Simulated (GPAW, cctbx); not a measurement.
## NbC under hydrostatic strain (PBE): the mean inner potential

Strain changes the phase that electron holography measures. Question: does V₀ of NbC scale with the atom density n, as it must for free atoms?

NbC (Fm-3m, 8 atoms in the cube) is run at 7 fixed lattice constants; settings at the smallest: PBE, 600 eV, 12×12×12 k-points, Fermi–Dirac width 0.1 eV. All densities: GPAW, PBE, all-electron density rebuilt from PAW, static atoms, no spin–orbit coupling; “free” means superposed spherical PBE atoms. V₀ of the crystal comes from an unrelaxed slab of 16 atoms, normal [001] (PBE, 500 eV, 4×4×1 k-points, Fermi–Dirac width 0.1 eV).

| a (Å) | n (atoms per 100 Å³) | V₀ free (V) | V₀ crystal (V) |
| --- | --- | --- | --- |
| 4.3200 | 9.923 | 31.38 | 26.24 |
| 4.3875 | 9.472 | 29.95 | 25.17 |
| 4.4460 | 9.103 | 28.79 | 24.27 |
| 4.5000 | 8.779 | 27.76 | 23.49 |
| 4.5585 | 8.445 | 26.71 | 22.69 |
| 4.6800 | 7.805 | 24.68 | 21.08 |

**Problem.** Fit V₀ of the crystal against n and predict it at a = 4.6170 Å.

Take x = n − 8.8. Least squares by hand for V₀ = A + B·x, n = 6: Σx = 0.7270, Σy = 142.940, Σx² = 2.92101, Σxy = 24.213. B = (nΣxy − ΣxΣy)/(nΣx² − (Σx)²) = 2.433, A = (Σy − BΣx)/n = 23.529. Residuals: -0.02, +0.01, 0.00, +0.01, +0.03, -0.03 V.

At x = -0.672 the line gives 21.89 V.

The withheld run gives 21.92 V: the line misses by -0.02 V, on a range of 5.16 V across the series. Its full row: a (Å) 4.6170, n (atoms per 100 Å³) 8.128, V₀ free (V) 25.70, V₀ crystal (V) 21.92.

Free atoms give V₀ ∝ n exactly (3.162 V per unit of n). The crystal follows n^0.91, more slowly: compression draws the valence density in, which takes back part of the gain. Bonding and surfaces lower V₀ by 15 % at the largest cell and 16 % at the smallest. The slab's surface dipoles are part of these values.

Wall times in the study that this comes from, which may hold more runs than are used here (NbC), on shared hosts:

| program | run | level | atoms | k-mesh | cutoff | hardware | runs | wall time |
| --- | --- | --- | --- | --- | --- | --- | --- | --- |
| GPAW | SCF and density | PBE | 2 | 12×12×12 | 600 eV | 4 MPI ranks of Arm Neoverse N1 | 2 | 18 to 20 s each |
| cctbx | structure factors | – | – | – | – | 1 thread of Arm Neoverse N1 | 7 | 0.36 to 0.61 s each |
| GPAW | slab of the crystal | PBE | – | 4×4×1 | 500 eV | 4 MPI ranks of Arm Neoverse N1 | 7 | 2.1 to 2.5 min each |
| GPAW | SCF and density | PBE | 2 | 11×11×11 | 600 eV | 4 MPI ranks of Arm Neoverse N1 | 5 | 13 to 19 s each |

Each time is that of one step. Some steps read the files of earlier runs, which need not all be listed here.
